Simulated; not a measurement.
Consider Ge wire along [110], 10 atoms a period, H-terminated.

The structure is that after relaxation.

The cell holds 20 atoms: 10 H and 10 Ge. Its edges and angles: a = 15.801 Å, b = 15.457 Å, c = 4.068 Å, α = 90.0°, β = 90.0°, γ = 90.0°. Vacuum lies along a and b. The structure's axis is c.

```xyz
20
Lattice="15.8010 0.0000 0.0000 0.0000 15.4570 0.0000 0.0000 0.0000 4.0681" Properties=species:S:1:pos:R:3
H     4.8741   12.0154    0.0000
H     4.8893    5.4764    0.0000
Ge    5.7841    6.7494    0.0000
Ge   10.0293    4.7111    0.0000
H    10.9272    3.4416    0.0000
Ge   11.4433    6.7099    0.0000
H     3.4215    8.7436    1.2182
H    12.3799    6.7134    1.2182
Ge    7.1630   10.7392    2.0341
Ge    7.1929    6.7157    2.0341
H     7.7341    3.4530    2.0341
H     8.0672   12.0040    2.0341
Ge    8.6384    4.7178    2.0341
Ge    8.6085    8.7413    2.0341
H     3.4215    8.7436    2.8499
H    12.3799    6.7134    2.8499
Ge    4.3580    8.7471    0.0000
Ge    5.7720   10.7459    0.0000
Ge   10.0172    8.7076    0.0000
H    10.9121    9.9806    0.0000
```

Method: DFT PBE, plane waves, PAW; relaxation at a fixed period. Run with stretch 0.98, cutoff 420 eV, 1×1×15 k-mesh, Fermi-Dirac occupations, smearing width 0.05 eV, PAW set soft 2. Values taken over the cell's volume include its vacuum.

Question: What does the calculation give for the electronic bands?

The 150 valence electrons fill 75 bands exactly, which allows a gap. The path shows a direct gap of 1.87 eV (valence top at Γ, conduction bottom at Γ).

Electronic bands along the path, in eV, zero at the Fermi level; v1 is the highest filled band, c1 the lowest empty one:

```csv
point,v4,v3,v2,v1,c1,c2,c3,c4
Γ,-1.81,-1.79,-1.32,-0.93,0.94,1.08,1.09,1.13
halfway,-2.45,-2.20,-2.19,-1.76,1.96,2.18,2.22,2.31
Z,-2.68,-2.44,-2.40,-2.38,1.61,1.76,2.09,2.18
```

The run (relaxation of atoms and bands, PBE, GeH, 20 atoms, k-mesh 1×1×15, cutoff 420 eV) took 2.4 min on 4 threads of Arm Neoverse V1, shared host.

[Logs are printed without paths, hosts, clocks, repeated set-up lines and the standing remarks that a program may print on its own settings, such as how far it seeks lower states.]

[Hosts, paths, dates, database ids (printed as entryN), source tags and the programs' standing remarks are cut or masked in the printed files.]
